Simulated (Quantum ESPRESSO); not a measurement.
# Simulated XPS, UPS and emission spectra of Na3AsBr6, part 2 of 11

Wanted: projected DOS of Na3AsBr6, weighted into photoemission and X-ray emission spectra, at several levels of theory.

Quantum ESPRESSO 7.5; DFT, PBE, plane waves, ultrasoft GBRV pseudopotentials, scalar-relativistic (the session's first sound run).

So far. Step 2 (The base run: self-consistent run): At this level the gap is 2.48 eV on the k-mesh of the self-consistent run, which can miss the band edges.

## (3) The base run: levels for the DOS

The levels for the density of states are solved on the fixed potential, without another SCF cycle.

File nscf.in:

```
&control
  calculation = 'nscf'
  prefix = 'pes'
  outdir = './tmp'
  pseudo_dir = './pp'
  verbosity = 'high'
/
&system
  ibrav = 0
  nat = 10
  ntyp = 3
  ecutwfc = 40.0
  ecutrho = 200.0
  occupations = 'smearing'
  nbnd = 61
  smearing = 'fd'
  degauss = 0.00147
/
&electrons
  conv_thr = 6e-08
  mixing_beta = 0.5
  electron_maxstep = 120
  diago_full_acc = .true.
/
ATOMIC_SPECIES
Br 79.9040 br_pbe_v1.4.uspp.F.UPF
As 74.9216 as_pbe_v1.uspp.F.UPF
Na 22.9898 na_pbe_v1.5.uspp.F.UPF
CELL_PARAMETERS angstrom
 0.000000000 5.507640000 5.507640000
 5.507640000 0.000000000 5.507640000
 5.507640000 5.507640000 0.000000000
ATOMIC_POSITIONS crystal
Br 0.759626000 0.759626000 0.240374000
Br 0.759626000 0.240374000 0.759626000
Br 0.240374000 0.759626000 0.240374000
Br 0.240374000 0.759626000 0.759626000
Br 0.240374000 0.240374000 0.759626000
Br 0.759626000 0.240374000 0.240374000
As 0.000000000 0.000000000 0.000000000
Na 0.500000000 0.500000000 0.500000000
Na 0.250000000 0.250000000 0.250000000
Na 0.750000000 0.750000000 0.750000000
K_POINTS automatic
6 6 6 0 0 0
```

Started as:

```sh
$ OMP_NUM_THREADS=1 mpirun -n 4 pw.x -nk 4 -in nscf.in > nscf.out
```

The program printed:

```text
[banner, memory and clock lines left out]
Program PWSCF v.7.5 starts

          URL

     Atomic positions and unit cell read from directory:
     ./tmp/pes.save/

     Message from routine setup:
     using ibrav=0 with symmetry is DISCOURAGED, use correct ibrav instead

     G-vector sticks info

     bravais-lattice index     =            0
     lattice parameter (alat)  =      14.7190  a.u.
     unit-cell volume          =    2254.8790 (a.u.)^3
     number of atoms/cell      =           10
     number of atomic types    =            3
     number of electrons       =        74.00
     number of Kohn-Sham states=           61
     kinetic-energy cutoff     =      40.0000  Ry
     charge density cutoff     =     200.0000  Ry
     Exchange-correlation=  SLA  PW   PBX  PBC
                           (   1   4   3   4   0   0   0)

     celldm(1)=  14.719037  celldm(2)=   0.000000  celldm(3)=   0.000000
     celldm(4)=   0.000000  celldm(5)=   0.000000  celldm(6)=   0.000000

     crystal axes: (cart. coord. in units of alat)
               a(1) = (   0.000000   0.707107   0.707107 )
               a(2) = (   0.707107   0.000000   0.707107 )
               a(3) = (   0.707107   0.707107   0.000000 )

     reciprocal axes: (cart. coord. in units 2 pi/alat)
               b(1) = ( -0.707107  0.707107  0.707107 )
               b(2) = (  0.707107 -0.707107  0.707107 )
               b(3) = (  0.707107  0.707107 -0.707107 )

     PseudoPot. # 1 for Br read from file:
     ./pp/br_pbe_v1.4.uspp.F.UPF
     Pseudo is Ultrasoft + core correction, Zval =  7.0
     Generated by new atomic code, or converted to UPF format
     Using radial grid of  879 points,  6 beta functions with:
                l(1) =   0
                l(2) =   0
                l(3) =   1
                l(4) =   1
                l(5) =   2
                l(6) =   2
     Q(r) pseudized with  8 coefficients,  rinner =    1.100   1.100   1.100
                                                       1.100   1.100

     PseudoPot. # 2 for As read from file:
     ./pp/as_pbe_v1.uspp.F.UPF
     Pseudo is Ultrasoft + core correction, Zval =  5.0
     Generated by new atomic code, or converted to UPF format
     Using radial grid of  875 points,  6 beta functions with:
                l(1) =   0
                l(2) =   0
                l(3) =   1
                l(4) =   1
                l(5) =   2
                l(6) =   2
     Q(r) pseudized with  8 coefficients,  rinner =    1.300   1.300   1.300
                                                       1.300   1.300

     PseudoPot. # 3 for Na read from file:
     ./pp/na_pbe_v1.5.uspp.F.UPF
     Pseudo is Ultrasoft, Zval =  9.0
     Generated by new atomic code, or converted to UPF format
     Using radial grid of  819 points,  5 beta functions with:
                l(1) =   0
                l(2) =   0
                l(3) =   1
                l(4) =   1
                l(5) =   2
     Q(r) pseudized with  8 coefficients,  rinner =    1.250   1.250   1.250
                                                       1.250   1.250

     atomic species   valence    mass     pseudopotential
     Br                7.00    79.90400     Br( 1.00)
     As                5.00    74.92160     As( 1.00)
     Na                9.00    22.98980     Na( 1.00)

     48 Sym. Ops., with inversion, found

                                    s                        frac. trans.

      isym =  1     identity

 cryst.   s( 1) = (     1          0          0      )
                  (     0          1          0      )
                  (     0          0          1      )

 cart.    s( 1) = (  1.0000000 -0.0000000  0.0000000 )
                  ( -0.0000000  1.0000000  0.0000000 )
                  ( -0.0000000  0.0000000  1.0000000 )

      isym =  2     180 deg rotation - cart. axis [0,0,1]

 cryst.   s( 2) = (     0          1         -1      )
                  (     1          0         -1      )
                  (     0          0         -1      )

 cart.    s( 2) = ( -1.0000000  0.0000000  0.0000000 )
                  (  0.0000000 -1.0000000  0.0000000 )
                  (  0.0000000 -0.0000000  1.0000000 )

      isym =  3     180 deg rotation - cart. axis [0,1,0]

 cryst.   s( 3) = (     0         -1          1      )
                  (     0         -1          0      )
                  (     1         -1          0      )

 cart.    s( 3) = ( -1.0000000 -0.0000000 -0.0000000 )
                  (  0.0000000  1.0000000 -0.0000000 )
                  (  0.0000000  0.0000000 -1.0000000 )

      isym =  4     180 deg rotation - cart. axis [1,0,0]

 cryst.   s( 4) = (    -1          0          0      )
                  (    -1          0          1      )
                  (    -1          1          0      )

 cart.    s( 4) = (  1.0000000  0.0000000 -0.0000000 )
                  ( -0.0000000 -1.0000000 -0.0000000 )
                  ( -0.0000000 -0.0000000 -1.0000000 )

      isym =  5     180 deg rotation - cart. axis [1,1,0]

 cryst.   s( 5) = (    -1          0          1      )
[...]
cart.    s( 5) = ( -0.0000000  1.0000000 -0.0000000 )
[...]
isym =  6     180 deg rotation - cart. axis [1,-1,0]

 cryst.   s( 6) = (     0         -1          0      )
[...]
cart.    s( 6) = (  0.0000000 -1.0000000 -0.0000000 )
[...]
isym =  7      90 deg rotation - cart. axis [0,0,-1]

 cryst.   s( 7) = (     0          1          0      )
[...]
cart.    s( 7) = (  0.0000000  1.0000000  0.0000000 )
[...]
isym =  8      90 deg rotation - cart. axis [0,0,1]

 cryst.   s( 8) = (     1          0         -1      )
[...]
cart.    s( 8) = ( -0.0000000 -1.0000000  0.0000000 )
[...]
isym =  9     180 deg rotation - cart. axis [1,0,1]

 cryst.   s( 9) = (    -1          1          0      )
[...]
cart.    s( 9) = (  0.0000000  0.0000000  1.0000000 )
[...]
isym = 10     180 deg rotation - cart. axis [-1,0,1]

 cryst.   s(10) = (     0          0         -1      )
[...]
cart.    s(10) = ( -0.0000000  0.0000000 -1.0000000 )
[...]
isym = 11      90 deg rotation - cart. axis [0,1,0]

 cryst.   s(11) = (     0          0          1      )
[...]
cart.    s(11) = ( -0.0000000 -0.0000000  1.0000000 )
[...]
isym = 12      90 deg rotation - cart. axis [0,-1,0]

 cryst.   s(12) = (     1         -1          0      )
[...]
k(   10) = (   0.4714045   0.0000000  -0.0000000), wk =   0.0555556
        k(   11) = (  -0.1178511  -0.5892557   0.5892557), wk =   0.2222222
        k(   12) = (  -0.0000000  -0.4714045   0.4714045), wk =   0.1111111
        k(   13) = (  -0.7071068   0.0000000   0.0000000), wk =   0.0277778
        k(   14) = (  -0.2357023  -0.4714045   0.7071068), wk =   0.2222222
        k(   15) = (  -0.1178511  -0.3535534   0.5892557), wk =   0.2222222
        k(   16) = (  -0.7071068   0.2357023   0.0000000), wk =   0.1111111

                       cryst. coord.
[...]
k(    9) = (  -0.0000000   0.1666667  -0.1666667), wk =   0.1111111
        k(   10) = (  -0.0000000   0.3333333   0.3333333), wk =   0.0555556
        k(   11) = (   0.0000000   0.3333333  -0.5000000), wk =   0.2222222
        k(   12) = (   0.0000000   0.3333333  -0.3333333), wk =   0.1111111
        k(   13) = (   0.0000000  -0.5000000  -0.5000000), wk =   0.0277778
        k(   14) = (   0.1666667   0.3333333  -0.5000000), wk =   0.2222222
        k(   15) = (   0.1666667   0.3333333  -0.3333333), wk =   0.2222222
        k(   16) = (   0.1666667  -0.5000000  -0.3333333), wk =   0.1111111

     Dense  grid:   107779 G-vectors     FFT dimensions: (  72,  72,  72)

     Smooth grid:    77233 G-vectors     FFT dimensions: (  60,  60,  60)

     Dynamical RAM for                 wfc:       8.97 MB

     Dynamical RAM for     wfc (w. buffer):       8.97 MB

     Dynamical RAM for           str. fact:       4.93 MB

     Dynamical RAM for           local pot:       0.00 MB

     Dynamical RAM for          nlocal pot:      24.25 MB

     Dynamical RAM for                qrad:       3.41 MB

     Dynamical RAM for          rho,v,vnew:      13.48 MB

     Dynamical RAM for           G-vectors:       6.76 MB

     Dynamical RAM for          h,s,v(r/c):       0.68 MB

     Dynamical RAM for          <psi|beta>:       0.15 MB

     Dynamical RAM for                 psi:      17.93 MB

     Dynamical RAM for                hpsi:      17.93 MB

     Dynamical RAM for                spsi:      17.93 MB

     Dynamical RAM for      wfcinit/wfcrot:      18.02 MB

     Dynamical RAM for           addusdens:      80.17 MB

     The potential is recalculated from file :
     ./tmp/pes.save/charge-density

     Starting wfcs are   43 randomized atomic wfcs +   18 random wfcs

     Band Structure Calculation
     Davidson diagonalization with overlap

     Computing kpt #:     1  of     4 on this pool

     Computing kpt #:     2  of     4 on this pool

     Computing kpt #:     3  of     4 on this pool

     Computing kpt #:     4  of     4 on this pool

     ethr =  8.11E-11,  avg # of iterations = 66.7

     End of band structure calculation

          k = 0.0000 0.0000 0.0000 (  9577 PWs)   bands (ev):

   -50.7772 -50.7772 -49.2864 -22.6750 -22.6750 -22.6750 -22.6749 -22.6749
   -22.6749 -21.2155 -21.2155 -21.2155 -12.9950 -12.1736 -12.1736 -12.1736
   -11.9423 -11.9423  -8.4744  -2.5955  -2.5955  -2.5955  -1.0332  -1.0332
    -1.0332  -0.0782  -0.0183  -0.0183   0.3075   0.3075   0.3075   0.3631
     0.3631   0.3631   0.9752   0.9752   0.9752   4.1641   4.1851   4.1851
     4.1851   4.9380   8.1129   8.1129   8.1811   8.1811   8.1811   9.1111
     9.2603   9.2603   9.2603   9.4265   9.4265   9.4265  10.0483  10.0483
    10.0483  11.7066  11.7066  11.7066  12.4101

     occupation numbers
     1.0000   1.0000   1.0000   1.0000   1.0000   1.0000   1.0000   1.0000
     1.0000   1.0000   1.0000   1.0000   1.0000   1.0000   1.0000   1.0000
     1.0000   1.0000   1.0000   1.0000   1.0000   1.0000   1.0000   1.0000
     1.0000   1.0000   1.0000   1.0000   1.0000   1.0000   1.0000   1.0000
     1.0000   1.0000   1.0000   1.0000   1.0000   0.0000   0.0000   0.0000
     0.0000   0.0000   0.0000   0.0000   0.0000   0.0000   0.0000   0.0000
     0.0000   0.0000   0.0000   0.0000   0.0000   0.0000   0.0000   0.0000
     0.0000   0.0000   0.0000   0.0000   0.0000

          k = 0.1179 0.1179-0.1179 (  9618 PWs)   bands (ev):

   -50.7772 -50.7772 -49.2864 -22.6750 -22.6750 -22.6750 -22.6749 -22.6749
   -22.6749 -21.2155 -21.2155 -21.2155 -12.9774 -12.2021 -12.1653 -12.1653
[...]
10.1683  11.4170  11.4170  11.9207  12.1831

     occupation numbers
[...]
0.0000   0.0000   0.0000   0.0000   0.0000

          k = 0.2357 0.2357-0.2357 (  9657 PWs)   bands (ev):

[...]
10.5541  10.8735  10.8735  11.7872  12.2025

     occupation numbers
[...]
0.0000   0.0000   0.0000   0.0000   0.0000

          k =-0.3536-0.3536 0.3536 (  9684 PWs)   bands (ev):

[...]
10.8175  11.2980  11.2980  11.6333  11.8611

     occupation numbers
[...]
0.0000   0.0000   0.0000   0.0000   0.0000

          k = 0.2357 0.0000-0.0000 (  9637 PWs)   bands (ev):

[...]
10.1489  11.4422  11.4422  11.8617  11.9020

     occupation numbers
[...]
0.0000   0.0000   0.0000   0.0000   0.0000

          k = 0.3536 0.1179-0.1179 (  9633 PWs)   bands (ev):

[...]
10.5297  10.9443  11.0250  11.6657  11.8328

     occupation numbers
[...]
0.0000   0.0000   0.0000   0.0000   0.0000

          k =-0.2357-0.4714 0.4714 (  9624 PWs)   bands (ev):

[...]
10.8745  11.0515  11.2141  11.6706  11.8741

     occupation numbers
[...]
0.0000   0.0000   0.0000   0.0000   0.0000

          k =-0.1179-0.3536 0.3536 (  9615 PWs)   bands (ev):

[...]
10.7787  10.9717  10.9719  11.8483  12.0966

     occupation numbers
[...]
0.0000   0.0000   0.0000   0.0000   0.0000

          k = 0.0000-0.2357 0.2357 (  9625 PWs)   bands (ev):

[...]
occupation numbers
[...]
k = 0.4714 0.0000-0.0000 (  9605 PWs)   bands (ev):

[...]
occupation numbers
[...]
k =-0.1179-0.5893 0.5893 (  9646 PWs)   bands (ev):

[...]
occupation numbers
[...]
k =-0.0000-0.4714 0.4714 (  9649 PWs)   bands (ev):

[...]
occupation numbers
[...]
k =-0.7071 0.0000 0.0000 (  9640 PWs)   bands (ev):

[...]
10.6062  10.7095  11.3885  11.4761  11.4761

     occupation numbers
[...]
0.0000   0.0000   0.0000   0.0000   0.0000

          k =-0.2357-0.4714 0.7071 (  9628 PWs)   bands (ev):

[...]
10.7673  10.8221  11.0053  11.5527  11.7121

     occupation numbers
[...]
0.0000   0.0000   0.0000   0.0000   0.0000

          k =-0.1179-0.3536 0.5893 (  9640 PWs)   bands (ev):

[...]
10.9352  11.1220  11.2675  11.4278  11.8803

     occupation numbers
[...]
0.0000   0.0000   0.0000   0.0000   0.0000

          k =-0.7071 0.2357 0.0000 (  9650 PWs)   bands (ev):

[...]
8.8782   8.9720   9.5768  10.0454  10.0939  10.3322  10.5262  10.7808
    10.9144  10.9207  10.9371  11.3494  11.7553

     occupation numbers
     1.0000   1.0000   1.0000   1.0000   1.0000   1.0000   1.0000   1.0000
     1.0000   1.0000   1.0000   1.0000   1.0000   1.0000   1.0000   1.0000
     1.0000   1.0000   1.0000   1.0000   1.0000   1.0000   1.0000   1.0000
     1.0000   1.0000   1.0000   1.0000   1.0000   1.0000   1.0000   1.0000
     1.0000   1.0000   1.0000   1.0000   1.0000   0.0000   0.0000   0.0000
     0.0000   0.0000   0.0000   0.0000   0.0000   0.0000   0.0000   0.0000
     0.0000   0.0000   0.0000   0.0000   0.0000   0.0000   0.0000   0.0000
     0.0000   0.0000   0.0000   0.0000   0.0000

     the Fermi energy is     2.6746 ev
     (compare with:     2.6745 eV, computed in scf)

     XML data file, pseudopotentials, collected wavefunctions

                                        0.00s GPU  (     286 calls)
```

Elapsed: 24 s, on 4 MPI ranks of AMD EPYC 9B45 (Zen 5), shared host.

(Continued in part 3 of 11.)

[Logs are printed without paths, hosts, clocks, repeated set-up lines and the standing remarks that a program may print on its own settings, such as how far it seeks lower states.]

[Hosts, paths, dates, database ids (printed as entryN), source tags and the programs' standing remarks are cut or masked in the printed files.]

[Maps of the electrostatic potential energy from the unnamed code leave out the sawtooth potential of an applied field or a dipole correction, so their vacuum need not be flat; work functions include it.]

[Peak lists hold at most the 14 tallest peaks of each spectrum; further lines can be left out.]
